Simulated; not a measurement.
# Simulated STM of Al(100)-p(2x2)-K surface alloy, part 2 of 3

What would an STM show on Al(100)-p(2x2)-K surface alloy at several biases?

Plane-wave DFT, LDA, built-in PAW (the session's first sound run).

So far, work function, upper face (eV): step 2 (relaxation) 2.29.

## Step 3: Band densities for the images

This step: plane-wave DFT, LDA, built-in PAW; Tersoff-Hamann images.

In the Tersoff-Hamann model the current follows the density of the states between the Fermi level and the bias, at the tip's place. That density is a faint tail, so the mesh is dense, empty bands are added and converged tightly, and narrow windows give the spectrum.

Input file input.yaml:

```yaml
crystal:
  lattice:
    - [5.7275649276, 0.0, 0.0]
    - [0.0, 5.7275649276, 0.0]
    - [0.0, 0.0, 24.687]
  atoms:
    - { symbol: Al, position: [0.25, 0.25, 0.3443107709] }
    - { symbol: Al, position: [0.25, 0.75, 0.3443107709] }
    - { symbol: Al, position: [0.75, 0.25, 0.3443107709] }
    - { symbol: Al, position: [0.75, 0.75, 0.3443107709] }
    - { symbol: Al, position: [0.0, 0.0, 0.4263377486] }
    - { symbol: Al, position: [0.0, 0.5, 0.4263377486] }
    - { symbol: Al, position: [0.5, 0.0, 0.4263377486] }
    - { symbol: Al, position: [0.5, 0.5, 0.4263377486] }
    - { symbol: Al, position: [0.2520888426, 0.2520888426, 0.5102709948] }
    - { symbol: Al, position: [0.2520888426, 0.7479111574, 0.5102709948] }
    - { symbol: Al, position: [0.7479111574, 0.2520888426, 0.5102709948] }
    - { symbol: Al, position: [0.7479111574, 0.7479111574, 0.5102709948] }
    - { symbol: Al, position: [0.0, 0.0, 0.5929211139] }
    - { symbol: Al, position: [0.0, 0.5, 0.5843502265] }
    - { symbol: Al, position: [0.5, 0.0, 0.5843502265] }
    - { symbol: K, position: [0.5, 0.5, 0.6532212348] }
kpoints:
  mp_grid: { grid: [10, 10, 1] }
hamiltonian:
  xc: lda
scf:
  occupations: { method: fermi_dirac, width: 0.05 }
  convergence: { dr2_threshold: 1.0e-09 }
  n_extra_bands: 31
efield:
  axis: 3
  dipole_correction: true
  ramp_position: 0.97
  ramp_width: 0.06
output:
  band_densities:
    - { e_range: [-0.3, 0] }
    - { e_range: [-1.0, 0] }
    - { e_range: [-2.0, 0] }
    - { e_range: [0, 0.3] }
    - { e_range: [0, 1.0] }
    - { e_range: [0, 2.0] }
    - { e_range: [-2.0, -1.8] }
    - { e_range: [-1.8, -1.6] }
    - { e_range: [-1.6, -1.4] }
    - { e_range: [-1.4, -1.2] }
    - { e_range: [-1.2, -1.0] }
    - { e_range: [-1.0, -0.8] }
    - { e_range: [-0.8, -0.6] }
    - { e_range: [-0.6, -0.4] }
    - { e_range: [-0.4, -0.2] }
    - { e_range: [-0.2, 0.0] }
    - { e_range: [0.0, 0.2] }
    - { e_range: [0.2, 0.4] }
    - { e_range: [0.4, 0.6] }
    - { e_range: [0.6, 0.8] }
    - { e_range: [0.8, 1.0] }
    - { e_range: [1.0, 1.2] }
    - { e_range: [1.2, 1.4] }
    - { e_range: [1.4, 1.6] }
    - { e_range: [1.6, 1.8] }
    - { e_range: [1.8, 2.0] }
  band_residual_tolerance: 0.0001
  dos: { projected: true, e_range: [-5, 4] }
  write_potential: true
  write_density: true
  volumetric_format: npy
```

Run with:

```
$ dft run input.yaml --threads 2 --pin off --max-ram 3072MiB --backend cpu --events-out ev --progress --plain --runs-dir out
```

Numbers of over 12 decimals in the logs are rounded to 6 here.

The program printed:

```text
[...]
Crystal: 16 atoms, lattice volume = 809.857 Å³
Basis set: ecut = 420 eV, 15927 PW (Γ)
Bands: 58, of which v1, the nominal top of the filled ones, is band 27 counted from 1 (26 counted from 0)
Symmetry: 8 space group operations
[...]
k-points: 21 of 100
[...]
SCF iter   1: F=—  HF=-9185.543818 eV  |F-HF|=—  |Δ(HF+E_count)|=         —  Δρ=2.59e-3  dr2=4.08e-1  ethr=1.77e-3  p=0.368 e·Å  D=8.23e-2 V/Å  ΔV_dip=-2.03 eV  dr2_dipole=8.99e-2  V_vac-E_F(+/−)=2.33/4.37 eV  ⟨swp⟩=8.7  Hψ=7089  notcnv=0  defer=258
[...]
SCF iter   9: F=-9185.505400 eV  HF=-9185.505400 eV  |F-HF|=2.73e-11  |Δ(HF+E_count)|=   1.78e-9  Δρ=7.61e-8  dr2=1.13e-10  ethr=1.85e-12  p=0.399 e·Å  D=8.93e-2 V/Å  ΔV_dip=-2.20 eV  dr2_dipole=5.73e-12  V_vac-E_F(+/−)=2.24/4.44 eV  ⟨swp⟩=37.4  Hψ=11433  notcnv=0
SCF 1 converged in 9 iterations: F = -9185.505400 eV  dr2 = 1.13e-10
[...]
SCF converged after 9 iterations
Free energy (F): -9185.505400 eV
[...]
Internal energy: -9185.455264 eV  (E = F + TS)
E sigma→0 (E₀):  -9185.480332 eV
Entropy (-TS):   -0.050137 eV (-3.134 meV/atom)
Fermi energy:    0.424001 eV
Dipole field:    D = 0.089253 V/Å  (p = 0.399456 e·Å, saw-weighted, corrected)
Work function:   Φ+ = 2.2355 eV   Φ− = 4.4389 eV
[...]
--- Band table (eV; the first three rows and the last of 21) ---
  k-point 0: bands = [... 23 lower, -0.5951, -0.4120, -0.4120, -0.2498, 0.2441, 0.6692, 0.6692, 0.8666, ... 27 higher]
  k-point 1: bands = [... 23 lower, -0.7628, -0.6904, -0.1131, -0.0821, 0.1538, 0.6492, 0.6635, 1.2450, ... 27 higher]
  k-point 2: bands = [... 23 lower, -1.1743, -0.6232, -0.0265, 0.5357, 0.6647, 0.7656, 0.8681, 1.0167, ... 27 higher]
  k-point 20: bands = [... 23 lower, 0.3159, 0.4287, 0.6080, 0.6080, 1.2194, 1.4404, 1.4625, 1.4625, ... 27 higher]
--- Band densities, each state counted as filled ---
  window                                       electrons  max residual (eV)  cut levels
  e_range: [-0.3, 0]                            2.280000             4.8e-6           0
  e_range: [-1, 0]                              7.240000             4.8e-6           0
  e_range: [-2, 0]                             14.340000             4.8e-6           0
  e_range: [0, 0.3]                             2.100000             3.7e-5           0
  e_range: [0, 1]                               7.220000             3.7e-5           0
  e_range: [0, 2]                              15.660000             3.7e-5           0
  e_range: [-2, -1.8]                           1.320000             3.0e-6           0
  e_range: [-1.8, -1.6]                         1.380000             3.4e-6           0
  e_range: [-1.6, -1.4]                         1.520000             3.8e-6           0
  e_range: [-1.4, -1.2]                         1.360000             3.3e-6           0
  e_range: [-1.2, -1]                           1.520000             3.5e-6           0
  e_range: [-1, -0.8]                           1.160000             4.1e-6           0
  e_range: [-0.8, -0.6]                         1.580000             4.2e-6           0
  e_range: [-0.6, -0.4]                         1.720000             4.8e-6           0
  e_range: [-0.4, -0.2]                         1.120000             4.8e-6           0
  e_range: [-0.2, 0]                            1.660000             4.8e-6           0
  e_range: [0, 0.2]                             1.020000             2.9e-5           0
  e_range: [0.2, 0.4]                           1.800000             3.7e-5           0
  e_range: [0.4, 0.6]                           0.920000             3.3e-5           0
  e_range: [0.6, 0.8]                           1.780000             2.3e-5           0
  e_range: [0.8, 1]                             1.700000             3.5e-5           0
  e_range: [1, 1.2]                             2.180000             3.2e-5           0
  e_range: [1.2, 1.4]                           1.420000             3.1e-5           0
  e_range: [1.4, 1.6]                           1.360000             2.5e-5           0
  e_range: [1.6, 1.8]                           1.860000             3.2e-5           0
  e_range: [1.8, 2]                             1.620000             3.0e-5           0
```

The job ended after 2.2 min (2 threads of Arm Neoverse N1, shared host; peak memory 1.5 GiB).

The column dr2 measures how far the density is from self-consistency, as an energy; F and HF (Harris–Foulkes) agree once it is small.

Numbers from this step:

```yaml
energy_at_zero_smearing: -9185.4803 eV
work_function_upper_face: 2.235 eV
work_function_lower_face: 4.439 eV
dipole_along_the_normal: 0.3995 e·Å
decay_constant_at_minus_0p3_v: 0.9051 Å⁻¹
decay_constant_at_minus_1_v: 0.9342 Å⁻¹
decay_constant_at_minus_2_v: 0.9557 Å⁻¹
decay_constant_at_plus_0p3_v: 0.8547 Å⁻¹
decay_constant_at_plus_1_v: 0.5661 Å⁻¹
step_between_the_vacuum_levels: -2.203 eV
```

Tip height over the top atom over a1 and a2. Constant current at the density 1.017e-04 e/Å^3, sample bias +0.3 V.

Ten even steps from '0' (1.91 Å) to '9' (2.77 Å):
```
00013456778776543100
00123456788876543210
11233567788877653321
23334567788877654333
44455677888887765544
55566778889888776655
66677788999998877766
77777889999999887777
77888889999999888887
88888899999999988888
77888889999999888887
77777889999999887777
66677788999998877766
55566778889888776655
44455677888887765544
23334567788877654333
11233567788877653321
00123456788876543210
00013456778776543100
00012456778776542100
```
Columns: a1 from 0 to 0.95; rows upwards: a2 from 0 to 0.95.

Tip height over the top atom over a1 and a2. Constant current at the density 3.414e-06 e/Å^3, sample bias -0.3 V.

Ten even steps from '0' (3.83 Å) to '9' (4.12 Å):
```
00012345666665432100
00112345666665432110
11123455677765543211
22233456677766543322
33344566777776654433
44455667888887665544
55556678889888766555
66666788999998876666
66677788999998877766
66677789999999877766
66677788999998877766
66666788999998876666
55556678889888766555
44455667888887665544
33344566777776654433
22233456677766543322
11123455677765543211
00112345666665432110
00012345666665432100
00012345666665432100
```
Columns: a1 from 0 to 0.95; rows upwards: a2 from 0 to 0.95.

Tip height over the top atom over a1 and a2. Constant current at the density 1.793e-04 e/Å^3, sample bias -1 V.

Ten even steps from '_' (2.31 Å) to '@' (2.60 Å):
```
______..::==++##%%@@@@@@%%##++==::..____
____....::==++##%%%%@@%%%%##++==::....__
......::--==++**##%%%%%%##**++==--::....
::::::----==++**##%%%%%%##**++==----::::
==========++**####%%%%%%####**++========
++++++++++****##%%%%%%%%%%##****++++++++
######****######%%%%@@%%%%######****####
%%%%%%######%%%%%%@@@@@@%%%%%%######%%%%
@@@@%%%%%%%%%%%%@@@@@@@@@@%%%%%%%%%%%%@@
@@@@@@%%%%%%%%@@@@@@@@@@@@@@%%%%%%%%@@@@
@@@@%%%%%%%%%%%%@@@@@@@@@@%%%%%%%%%%%%@@
%%%%%%######%%%%%%@@@@@@%%%%%%######%%%%
######****######%%%%@@%%%%######****####
++++++++++****##%%%%%%%%%%##****++++++++
==========++**####%%%%%%####**++========
::::::----==++**##%%%%%%##**++==----::::
......::--==++**##%%%%%%##**++==--::....
____....::==++##%%%%@@%%%%##++==::....__
______..::==++##%%@@@@@@%%##++==::..____
______..::==++##%%@@@@@@%%##++==::..____
```
Columns: a1 from 0 to 0.95; rows upwards: a2 from 0 to 0.95.

Tip height over the top atom over a1 and a2. Constant current at the density 3.327e-04 e/Å^3, sample bias -2 V.

Ten even steps from '0' (2.43 Å) to '9' (2.57 Å):
```
00001356899986531000
00011346789876431100
00112345788875432110
11122345677765432211
33333344566654433333
55444444555554444445
76655444555554445566
88776555555555556778
99887655555555567889
99987655555555567899
99887655555555567889
88776555555555556778
76655444555554445566
55444444555554444445
33333344566654433333
11122345677765432211
00112345788875432110
00011346789876431100
00001356899986531000
00001357899987531000
```
Columns: a1 from 0 to 0.95; rows upwards: a2 from 0 to 0.95.

Density over a1 and a2. Constant height 4 Å over the top atom, sample bias -2 V.

Ten even steps from '0' (1.67 × 1e-5 e/Å³) to '9' (2.29 × 1e-5 e/Å³):
```
00012345667665432100
00112345677765432110
11123345677765433211
22233456777776543322
33334566778776654333
44445667888887665444
55556678889888766555
66667788999998877666
66777788999998877776
77777889999999887777
66777788999998877776
66667788999998877666
55556678889888766555
44445667888887665444
33334566778776654333
22233456777776543322
11123345677765433211
00112345677765432110
00012345667665432100
00012345667665432100
```
Columns: a1 from 0 to 0.95; rows upwards: a2 from 0 to 0.95.

The local density of states 4 A over the top atom by energy, zero at the Fermi level; values in e/(Å³ eV):

| energy (eV) | mean over the cell | over K (atom 16) | over Al (atom 13) |
| --- | --- | --- | --- |
| -1.90 | 4.3e-6 | 4.2e-6 | 4.2e-6 |
| -1.70 | 6.8e-6 | 6.2e-6 | 7.1e-6 |
| -1.50 | 8.9e-6 | 7.8e-6 | 9.5e-6 |
| -1.30 | 7.9e-6 | 8.3e-6 | 7.4e-6 |
| -1.10 | 1.5e-5 | 1.6e-5 | 1.4e-5 |
| -0.90 | 4.7e-6 | 3.6e-6 | 6.0e-6 |
| -0.70 | 1.7e-5 | 2.0e-5 | 1.0e-5 |
| -0.50 | 1.5e-5 | 2.0e-5 | 9.3e-6 |
| -0.30 | 1.0e-5 | 1.5e-5 | 6.7e-6 |
| -0.10 | 1.1e-5 | 1.4e-5 | 8.9e-6 |
| 0.10 | 2.5e-5 | 4.1e-5 | 9.6e-6 |
| 0.30 | 2.7e-5 | 4.1e-5 | 8.8e-6 |
| 0.50 | 2.2e-5 | 3.6e-5 | 1.0e-5 |
| 0.70 | 5.1e-5 | 8.0e-5 | 2.8e-5 |
| 0.90 | 5.4e-4 | 6.1e-4 | 4.8e-4 |
| 1.10 | 0.00170 | 0.00211 | 0.00138 |
| 1.30 | 0.00205 | 0.00241 | 0.00173 |
| 1.50 | 0.00107 | 0.00140 | 8.0e-4 |
| 1.70 | 0.00186 | 0.00240 | 0.00148 |
| 1.90 | 0.00304 | 0.00342 | 0.00277 |

States from -2 to 0 eV. Table of planar mean of the window's density by height over the top atom:

```csv
height over the top atom (Å),planar mean of the window's density (e/Å³)
1.50,0.00187
1.75,0.00123
2.00,8.0e-4
2.25,5.2e-4
2.50,3.3e-4
2.75,2.1e-4
3.00,1.3e-4
3.25,8.4e-5
3.50,5.2e-5
3.75,3.3e-5
4.00,2.0e-5
4.25,1.2e-5
4.50,7.7e-6
4.75,4.8e-6
5.00,2.9e-6
5.25,1.8e-6
5.50,1.1e-6
5.75,6.8e-7
6.00,4.2e-7
6.25,2.6e-7
6.50,1.6e-7
6.75,9.8e-8
7.00,6.1e-8
```

Projected DOS per atom over height of the atomic layer and energy from the Fermi level. Layers: Al4 Al4 Al4 Al3 K from below.

Ten even steps from '_' (0.01 states/eV) to '@' (0.68 states/eV), each cell a mean:
```
%%******::
%%%%##%%--
##****##--
##****%%@@
######%%@@
##++++%%@@
**++==##@@
@@####@@==
**====**..
##++++@@..
##****%%__
##++++@@..
##==++%%..
##++++@@__
**++++##__
++====++__
++++++**__
**==++##__
++++++++__
====--==__
====++==__
--------__
```
Columns: height of the atomic layer (Å) from 8.5 to 16.1 (not evenly spaced); rows upwards: energy from the Fermi level (eV) from -4.97 to 3.92.

Band density in the ca plane at fractional y = 0.500, with atoms of Al and K within 0.2 Å of it.

Ten steps, logarithmic in the rise over the least value, from '0' (0.00 × 1e-2 Å⁻³) to '9' (1.39 × 1e-2 Å⁻³), each cell a mean:
```
66778898779988789986689876532110000000000000
67788899999988899998898876432110000000000000
78889999999888999999988765432110000000000000
78999999988888999998877654332110000000000000
78999999988888999887765544322110000000000000
78888899889988888777654565422110000000000000
78888888668988777776543677422110000000000000
78888887668988777766543676422110000000000000
78888888778988887776643676422110000000000000
78999899989888888877665454322110000000000000
78999999988888999988776554322110000000000000
78899999998888999999887765432110000000000000
67888999999988899999998765432110000000000000
67778899889988889997799876432110000000000000
56777898668987789975589876532110000000000000
```
Columns run along c (16.0 Å, from fractional 0.30 to 0.95 of the cell), rows up along a (5.7 Å). Atoms in or near the plane, at fractional coordinates: Al at (0.43, 0.00), Al at (0.43, 0.50), Al at (0.58, 0.00), K at (0.65, 0.50).

Band density in the ca plane at fractional y = 0.500, with atoms of Al and K within 0.2 Å of it.

Ten steps, logarithmic in the rise over the least value, from '0' (0.00 × 1e-2 Å⁻³) to '9' (4.86 × 1e-2 Å⁻³), each cell a mean:
```
66777888668887778876799976542210000000000000
67788888888887789998999876532110000000000000
78888888888888889999998765432110000000000000
78998888888888888888877665432110000000000000
78888888888888888777766544322110000000000000
78888888888988877766653565322110000000000000
77777888668988776665534776422110000000000000
67777887667988766655534776422110000000000000
77777888778988776666543676422110000000000000
78888889888888887776665454322110000000000000
78988888888888888887776654332110000000000000
78888888888888889988888765432110000000000000
77888888888888889999999876532110000000000000
67777888778887788987899876542110000000000000
56677887667887778865699976542210000000000000
```
Columns run along c (16.0 Å, from fractional 0.30 to 0.95 of the cell), rows up along a (5.7 Å). Atoms in or near the plane, at fractional coordinates: Al at (0.43, 0.00), Al at (0.43, 0.50), Al at (0.58, 0.00), K at (0.65, 0.50).

Band density in the ca plane at fractional y = 0.500, with atoms of Al and K within 0.2 Å of it.

Ten steps, logarithmic in the rise over the least value, from '0' (0.00 × 1e-2 Å⁻³) to '9' (9.78 × 1e-2 Å⁻³), each cell a mean:
```
66777888667887778876799976532110000000000000
77777888888887889998999876532110000000000000
78888888888888889999988765432110000000000000
78988888888888888888877654432110000000000000
78888888888888888777665544322110000000000000
77877888888888777766543465321100000000000000
67777888668887766655434676421100000000000000
66767887657887766655434776421100000000000000
67777888778888776665543676421100000000000000
78888889888888887776654444321100000000000000
78888888888888888887776654322110000000000000
78888888888888899988887765432110000000000000
78888889888888889999999876432110000000000000
67777888778887788987899876532110000000000000
66667887667887778876699976532110000000000000
```
Columns run along c (16.0 Å, from fractional 0.30 to 0.95 of the cell), rows up along a (5.7 Å). Atoms in or near the plane, at fractional coordinates: Al at (0.43, 0.00), Al at (0.43, 0.50), Al at (0.58, 0.00), K at (0.65, 0.50).

By hand: a state at energy E under a flat barrier decays with κ = 0.512 √(barrier in eV) Å⁻¹. For the window at +0.3 V the mean barrier is 2.24 − (+0.15) = 2.09 eV, so κ = 0.74 Å⁻¹ for states at the zone centre; the fit gives 0.85 Å⁻¹. It is larger, as for states with momentum along the surface, which decay faster.

Over the biases and setpoints the corrugation runs from 0.14 to 0.88 Å.

## Step 4: The same run with other settings

A run with a changed input: it repeats the earlier run that gave the images with kpoints.mp_grid.grid from [10, 10, 1] to [3, 3, 1]; its output block differs too.

input.yaml, the sections that differ from step 3:

```yaml
kpoints:
  mp_grid: { grid: [3, 3, 1] }
output:
  band_densities: [{ e_range: [-1.0, 0] }, { e_range: [0, 1.0] }]
  write_potential: true
  write_density: true
  volumetric_format: npy
# crystal, hamiltonian, scf, efield: as in step 3
```

The program printed:

```text
[...]
Crystal: 16 atoms, lattice volume = 809.857 Å³
Basis set: ecut = 420 eV, 15927 PW (Γ)
Bands: 58, of which v1, the nominal top of the filled ones, is band 27 counted from 1 (26 counted from 0)
Symmetry: 8 space group operations
[...]
k-points: 3 of 9
[...]
SCF iter   1: F=—  HF=-9185.736805 eV  |F-HF|=—  |Δ(HF+E_count)|=         —  Δρ=2.89e-3  dr2=4.11e-1  ethr=1.77e-3  p=0.368 e·Å  D=8.23e-2 V/Å  ΔV_dip=-2.03 eV  dr2_dipole=4.63e-2  V_vac-E_F(+/−)=2.33/4.36 eV  ⟨swp⟩=9.3  Hψ=1063  notcnv=0  defer=32
[...]
SCF iter  11: F=-9185.686328 eV  HF=-9185.686328 eV  |F-HF|=4.37e-11  |Δ(HF+E_count)|=  1.91e-10  Δρ=5.57e-8  dr2=5.04e-11  ethr=1.85e-12  p=0.392 e·Å  D=8.76e-2 V/Å  ΔV_dip=-2.16 eV  dr2_dipole=1.96e-15  V_vac-E_F(+/−)=2.22/4.39 eV  ⟨swp⟩=3.0  Hψ=351  notcnv=0
SCF 1 converged in 11 iterations: F = -9185.686328 eV  dr2 = 5.04e-11
[...]
SCF converged after 11 iterations
Free energy (F): -9185.686328 eV
[...]
Internal energy: -9185.600119 eV  (E = F + TS)
E sigma→0 (E₀):  -9185.643223 eV
Entropy (-TS):   -0.086209 eV (-5.388 meV/atom)
Fermi energy:    0.446181 eV
Dipole field:    D = 0.087565 V/Å  (p = 0.391901 e·Å, saw-weighted, corrected)
Work function:   Φ+ = 2.2240 eV   Φ− = 4.3857 eV
[...]
--- Band table (eV) ---
  k-point 0: bands = [... 23 lower, -0.5984, -0.3859, -0.3859, -0.2574, 0.2553, 0.6721, 0.6721, 0.9038, ... 27 higher]
  k-point 1: bands = [... 23 lower, -0.9216, -0.5800, -0.0738, 0.3267, 0.4604, 1.1551, 1.2209, 1.5187, ... 27 higher]
  k-point 2: bands = [... 23 lower, -0.4415, -0.0894, 0.2508, 0.4680, 0.6180, 0.8090, 1.3589, 1.6401, ... 27 higher]
--- Band densities, each state counted as filled ---
  window                                       electrons  max residual (eV)  cut levels
  e_range: [-1, 0]                              6.222222             4.5e-6           0
  e_range: [0, 1]                               7.333333             2.7e-4           0
```

The job ended after 19 s (2 threads; peak memory 0.83 GiB; 36 s of CPU time).

```
                                    quantity  this run  earlier run  difference
              work function, upper face (eV)     2.224        2.235      -0.011
              work function, lower face (eV)     4.386        4.439      -0.053
               dipole along the normal (e·Å)    0.3919       0.3995     -0.0076
                decay constant at -1 V (Å⁻¹)    0.9274       0.9342     -0.0068
corrugation at -1 V, setpoint from 2.5 Å (Å)   0.08654       0.2944       -0.21
                decay constant at +1 V (Å⁻¹)    0.5323       0.5661      -0.034
corrugation at +1 V, setpoint from 2.5 Å (Å)    0.9039       0.6264        0.28
```

What moves beyond 0.01 in its unit (for the dipole 0.5 % and 5e-5 e·Å, for corrugations under 0.1 Å a tenth of their size): corrugation at +1 V, setpoint from 2.5 Å (+0.277 Å), corrugation at -1 V, setpoint from 2.5 Å (-0.208 Å), work function, lower face (-0.0531 eV), dipole along the normal (-0.00755 e·Å) and decay constant at +1 V (-0.0337 Å⁻¹), among others.

The change shows in the results, which are not taken further.

(Continued in part 3 of 3.)

[Logs are printed without paths, hosts, clocks, repeated set-up lines and the standing remarks that a program may print on its own settings, such as how far it seeks lower states.]

[Hosts, paths, dates, database ids (printed as entryN), source tags and the programs' standing remarks are cut or masked in the printed files.]
